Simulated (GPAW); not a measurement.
Computed results, one entry a study.

```cif
data_ru16cn
_symmetry_space_group_name_H-M 'P 1'
_symmetry_Int_Tables_number 1
_cell_length_a 9.0000
_cell_length_b 9.0000
_cell_length_c 38.3729
_cell_angle_alpha 90.000
_cell_angle_beta 90.000
_cell_angle_gamma 90.000
_cell_volume 3108.20
loop_
_atom_site_label
_atom_site_type_symbol
_atom_site_fract_x
_atom_site_fract_y
_atom_site_fract_z
_atom_site_occupancy
Ru1 Ru 0.50000 0.50000 0.02932 1
Ru2 Ru 0.50000 0.50000 0.08795 1
Ru3 Ru 0.50000 0.50000 0.14659 1
Ru4 Ru 0.50000 0.50000 0.20522 1
Ru5 Ru 0.50000 0.50000 0.26386 1
Ru6 Ru 0.50000 0.50000 0.32249 1
Ru7 Ru 0.50000 0.50000 0.38113 1
Ru8 Ru 0.50000 0.50000 0.43593 1
C9 C 0.50000 0.50000 0.48465 1
N10 N 0.50000 0.50000 0.51584 1
Ru11 Ru 0.50000 0.50000 0.56462 1
Ru12 Ru 0.50000 0.50000 0.61887 1
Ru13 Ru 0.50000 0.50000 0.67751 1
Ru14 Ru 0.50000 0.50000 0.73614 1
Ru15 Ru 0.50000 0.50000 0.79478 1
Ru16 Ru 0.50000 0.50000 0.85341 1
Ru17 Ru 0.50000 0.50000 0.91205 1
Ru18 Ru 0.50000 0.50000 0.97068 1
_calc_subject 'CN in line between two Ru chains: relaxation, then transmission at several levels'
_calc_method 'GPAW LCAO, PAW setups; Landauer transmission from Green's functions with principal layers (ASE), zero bias (and 2 further levels or steps)'
_calc_program 'GPAW 26.7.0'
_calc_settings_of_one_run 'DZP basis, PBE, grid spacing 0.18 Å, smearing width 0.1 eV, energies (-2, 2, 0.025) eV, broadening 0.0001 eV, 1×1×2 SCF mesh, 10 k-points along the leads, period 11.25 Å, temperature 300 K, bias (0.1, 0.2, 0.5, 1, 1.5, 2) V'
_calc_cost '7 runs, 70 min in all on 1 thread of Arm Neoverse V1, shared host (the runs of this entry)'
_calc_notes 'The leads kept an estimated spacing and the cell its length, so the junction may be under some tension or compression. The geometry comes from the orbital basis, which tends to overbind, and kept the symmetry of the start, so a structure of lower symmetry may lie lower. The run had no spin polarisation, so a magnetic state, which chains and small molecules with open shells often have, wasn’t tested. The currents use the zero-bias T(E) throughout, which holds only while the bias is small against the distance to the nearest feature.'
_calc_conductance '1.43 G₀'
_calc_transmission_at_the_fermi_level_mean_of_the_spins '1.43'
_calc_thermopower '-2.21 μV/K'
```

[Logs are printed without paths, hosts, clocks, repeated set-up lines and the standing remarks that a program may print on its own settings, such as how far it seeks lower states.]

[Hosts, paths, dates, database ids (printed as entryN), source tags and the programs' standing remarks are cut or masked in the printed files.]
